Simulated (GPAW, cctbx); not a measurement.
# MgPdPb: deformation density and structure factors from DFT

Aim: compute the bonding part of the density of MgPdPb, find which reflections carry it, and see how it biases an ordinary refinement.

The cell comes from substitution in a known structure type and wasn't matched to any measured phase. All numbers below are calculated.

### 1. Find the equilibrium geometry

The density hangs on the geometry, so cell and atoms are relaxed first, with the symmetry held. The cutoff is set higher than for the density because stress converges slowly with plane waves.

Settings: GPAW 26.7.0, PBE, 570 eV, 4×4×3 k-points (along the axes of the calculation cell), Fermi–Dirac width 0.1 eV, BFGS to 0.03 eV/Å.

```text
cell
1.0
     4.376000000    0.000000000    0.000000000
     0.000000000    4.376000000    0.000000000
     0.000000000    0.000000000    6.834000000
Pb Pd Mg
2 2 2
Direct
0.500000000 0.000000000 0.226000000
0.000000000 0.500000000 0.774000000
0.500000000 0.500000000 0.000000000
0.000000000 0.000000000 0.000000000
0.500000000 0.000000000 0.683300000
0.000000000 0.500000000 0.316700000
```

```console
$ OMP_NUM_THREADS=1 mpirun -n 4 gpaw python run.py > gpaw.log
```

```text
BFGS:    0      -19.735261        2.323315
BFGS:    1      -19.901784        1.945741
BFGS:    2      -20.307111        0.631388
BFGS:    3      -20.355498        0.742158
...
BFGS:   14      -20.846587        0.076154
BFGS:   15      -20.848082        0.034243
BFGS:   16      -20.848365        0.011672
cell  4.4492 4.4492 6.5930  90.00 90.00 90.00
volume 130.510 A^3, largest force 0.001 eV/A, largest stress 0.09 GPa
```

After 16 steps the volume has changed by -0.3 % and the energy by -1.113 eV; the largest stress left is 0.09 GPa. It took 3.3 min on 4 cores of Intel(R) Xeon(R) Platinum 8375C CPU @ 2.90GHz (Ice Lake) (shared host), peak memory 1.3 GiB.

Relaxed structure: P4/nmm (no. 129, origin choice 1), a = 4.4492 Å, b = 4.4492 Å, c = 6.5930 Å, α = 90.00°, β = 90.00°, γ = 90.00°.

```
atom  mult.    x    y       z
 Pb1      2  1/2    0  0.2989
 Pd1      2  1/2  1/2       0
 Mg1      2  1/2    0  0.7590
```

### 2. The all-electron density

X-rays see the whole electron density, so the PAW density is rebuilt with its core regions. Subtracting spherical free atoms from the same code cancels the cores and leaves the deformation density Δρ, the part due to bonding.

Settings: PBE, 450 eV, 5×5×4 k-points (along the axes of the calculation cell), Fermi–Dirac width 0.1 eV; primitive cell of 6 atoms.

```console
$ OMP_NUM_THREADS=1 mpirun -n 4 gpaw python run.py > gpaw.log
```

```text
|iter:   1|       0s |  -25.270965 | +0.48 |       |
|iter:   2|       1s |  -22.774916 | -0.98 | -1.05 |
|iter:   3|       2s |  -20.945697 | -0.99 | -1.19 |
...
|iter:  13|      12s |  -20.734615c| -6.87 | -5.86c|
|iter:  14|      13s |  -20.734615c| -7.32 | -6.05c|
|iter:  15|      14s |  -20.734615c| -7.58c| -6.27c|
```

```text
grid (48, 48, 70)  electrons 280.000  moved by bonding 1.383 e
deformation density beyond 0.5 A of the nuclei: max 0.048, min -0.220 e/A^3
atom        x       y       z   Voronoi charge  moment
Pb1    0.5000  0.0000  0.2989     -0.072       0.00
Pb2    0.0000  0.5000  0.7011     -0.072       0.00
Pd3    0.5000  0.5000  0.0000      0.033       0.00
Pd4    0.0000  0.0000  0.0000      0.033       0.00
Mg5    0.5000  0.0000  0.7590      0.039       0.00
Mg6    0.0000  0.5000  0.2410      0.039       0.00
mean inner potential of superposed free atoms 19.134 V
total magnetic moment 0.000 muB
```

Deformation density in a plane through the shortest contact of the Pd atom at the origin, in 0.01 e/Å³ (clipped at ±99); x from -1.6 to 4.3 Å, y from 2.4 down to -2.4 Å:

```text
 -2   .   .   0  -4  -2  -1   0   0   0   0   0   1  -1  -1   .
 -2  -3  -1  -2  -1   0   0   0   0   0   0   0   2   2  -1   1
 -1  -1  -1   1   2   2   2   1   0  -1  -1   0   2   4   3   0
  1   2   3   4   3   3   3   2   1  -1  -2  -2   0   3   4   3
  2   2   1  -4  -8  -6   0   3   1  -2  -4  -4  -3  -1   1   1
  2   2  -6 -11   . -13  -6   3   2  -2   0   .   0  -3  -2   0
  2   2 -10   .   .   .  -9   3   2  -2   .   .   .  -4  -3  -1
  3   3  -6 -13   .  -8  -5   3   2  -2  -1   .  -1  -3  -1   0
  2   3   1  -5 -10  -8   0   2   1  -1  -3  -2  -1   0   1   1
  1   2   3   3   2   3   3   2   1   0   0   1   3   3   3   2
  0   1   2   3   3   2   1   0   1   1   2   3   2  -2  -1   2
  0   0   1   1   0  -4  -5  -4  -1   2   2  -2  -8 -19 -12  -4
  0   0   0   0  -3   1   0  -3  -4   2   2  -7  -5   .   . -11
```

Atoms in or within 0.15 Å of the plane: Pd (0.0, 0.0), Mg (2.7, 0.0) Å. Dots mark points within about 0.45 Å of a nucleus; large values next to them are atomic features.

Pb gains most (-0.07 e) and Mg loses most (+0.04 e), as electronegativity suggests. Along the shortest contact from the Pd atom at the map's origin, Pd–Mg at 2.73 Å, Δρ is +0.04 e/Å³ at the midpoint: little piles up between the atoms, as is usual in a metallic crystal, which this run finds. At the midpoints of other shortest contacts it is +0.03 (Pb–Pd, 2.97 Å), +0.03 (Pb–Mg, 3.03 Å) and +0.04 (Pd–Pd, 3.15 Å) e/Å³. Point values carry grid noise of about 0.01 e/Å³. The run needed 15 iterations, 23 s.

### 3. From the density to structure factors

The Fourier components of Δρ, added to those of the free atoms, give the static X-ray structure factors; the Mott–Bethe relation turns them into the Fourier components V of the potential that fast electrons feel.

```text
static structure factors of the conventional cell: F in electrons, V (Mott-Bethe) in volts
   h  k  l      d  |F| table  |F| free   |F| DFT   change   |V| free  |V| DFT  change %
   0  0  1  6.5930    41.883    41.779    41.742   -0.037     2.995    3.052      1.9
   1  0  1  3.6880   123.143   122.973   123.065    0.092     4.481    4.437     -1.0
   0  0  2  3.2965    58.419    58.569    58.774    0.204     2.773    2.695     -2.8
   1  1  0  3.1461    84.896    85.016    85.284    0.268     3.818    3.725     -2.4
   1  1  1  2.8394   119.734   119.553   119.101   -0.452     5.863    5.991      2.2
   1  0  2  2.6487    83.252    83.212    83.311    0.099     3.463    3.439     -0.7
   1  1  2  2.2759   199.973   199.821   199.036   -0.786     9.098    9.241      1.6
   2  0  0  2.2246   223.386   223.233   222.563   -0.670     9.866    9.983      1.2
   0  0  3  2.1977   175.637   175.542   174.760   -0.782     7.310    7.442      1.8
   2  0  1  2.1078    30.715    30.668    30.138   -0.530     2.040    2.123      4.1
   1  0  3  1.9704    63.006    63.035    62.986   -0.049     1.692    1.699      0.4
   2  1  1  1.9049   107.242   107.267   107.240   -0.027     3.197    3.201      0.1
   2  0  2  1.8440    53.742    53.693    53.893    0.200     1.450    1.426     -1.6
   1  1  3  1.8016    32.967    32.974    33.231    0.257     0.189    0.160    -15.4
```

The largest X-ray change is -0.79 e on 112, 0.4 % of |F|. For electrons V goes as (Z − F)/g², so a change of F counts against Z − F, which is small at low angle and wherever the atoms' terms cancel: |V| of 113 moves by -15.4 % (0.19 to 0.16 V) against +0.8 % in |F|. The last three rows still change by up to 0.26 e; the table stops while the angles are still low. The tabulated Hartree–Fock atoms differ from the free DFT atoms by up to 0.18 e, so the choice of reference atom matters too.

### 4. Which functional?

The same geometry is run with other functionals, to see whether the bonding signal is larger than the spread between approximations. Free atoms are LDA for LDA and PBE otherwise; meta-GGAs and hybrids keep PBE cores. Any other changed setting is in the row's label.

```
   run  ΔF 112 (e)  ΔF 003 (e)  ΔF 200 (e)  q(Pb) (e)  moved (e)  time
   PBE      -0.786      -0.782      -0.670     -0.072      1.383  23 s
   LDA      -0.785      -0.791      -0.676     -0.075      1.365  22 s
r2SCAN      -0.762      -0.785      -0.644     -0.092      1.448  72 s
```

At the base's settings ΔF(112) spans -0.786 to -0.762 e, a spread of 3 % of the PBE value; over the three listed reflections the spread is at most 5 %, so sign and size hold across the functionals. Times are from shared hosts.

### 5. Refining ordinary atoms against data with bonding

Routine crystallography fits spherical atoms. To see the bias, intensities are simulated from tabulated atoms plus the DFT change ΔF, so that bonding alone can misfit (4218 reflections of the full sphere, merged to the counts below, to 0.5 Å, 1 % proportional noise plus counting noise, assumed isotropic U as listed, Δρ smeared by the mean U) and refined with cctbx over different ranges.

```
                    range  data      R1  GooF  U Pb1 (true 0.0042)  U Pd1 (true 0.0052)  U Mg1 (true 0.0082)  largest shift (Å)  Δρ max, min (e/Å³)
                 all data   356  0.0032  1.02               0.0042               0.0052               0.0082             0.0005         0.36, -0.48
 low resolution, d > 0.84    89  0.0028  1.20               0.0042               0.0052               0.0079             0.0005         0.23, -0.24
     high order, d < 0.75   238  0.0034  0.97               0.0042               0.0052               0.0082             0.0011         0.24, -0.28
occupancies free, d > 0.7   145  0.0029  1.09               0.0042               0.0051               0.0085             0.0002         0.24, -0.32
```

With all data GooF is 1.02, so at this noise the bonding hardly shows; the top residual peak, near noise level, lies 1.63 Å from Pb and 2.25 Å from Mg. No U is off by more than 3 s.u. at low resolution. With Pb1 held at 1 and the scale free, the other occupancies refine to Pd1 0.998(0.001) and Mg1 1.008(0.005), within three s.u. of full.

### 6. Answer

Bonding moves 1.38 e in the primitive cell of MgPdPb and changes the structure factors of the conventional cell in the table above by at most 0.79 e (112, 0.4 %), and among reflections above 2 % of the strongest by up to 1.7 % (201). The shortest bond, Pd–Mg, has Δρ = +0.04 e/Å³ at its midpoint, with no localised bond charge. At the base's settings ΔF(112) spans -0.786 to -0.762 e, a spread of 3 % of the PBE value; over the three listed reflections the spread is at most 5 %, so sign and size hold across the functionals. With all data GooF is 1.02, so at this noise the bonding hardly shows. Limits: static density, frozen cores, no spin–orbit coupling.

[Outputs are excerpts: Python notices, other lines and further rows are left out; steps that failed or that the build refused (PBEsol, TPSS) are not shown.]

[Logs are printed without paths, hosts, clocks, repeated set-up lines and the standing remarks that a program may print on its own settings, such as how far it seeks lower states.]
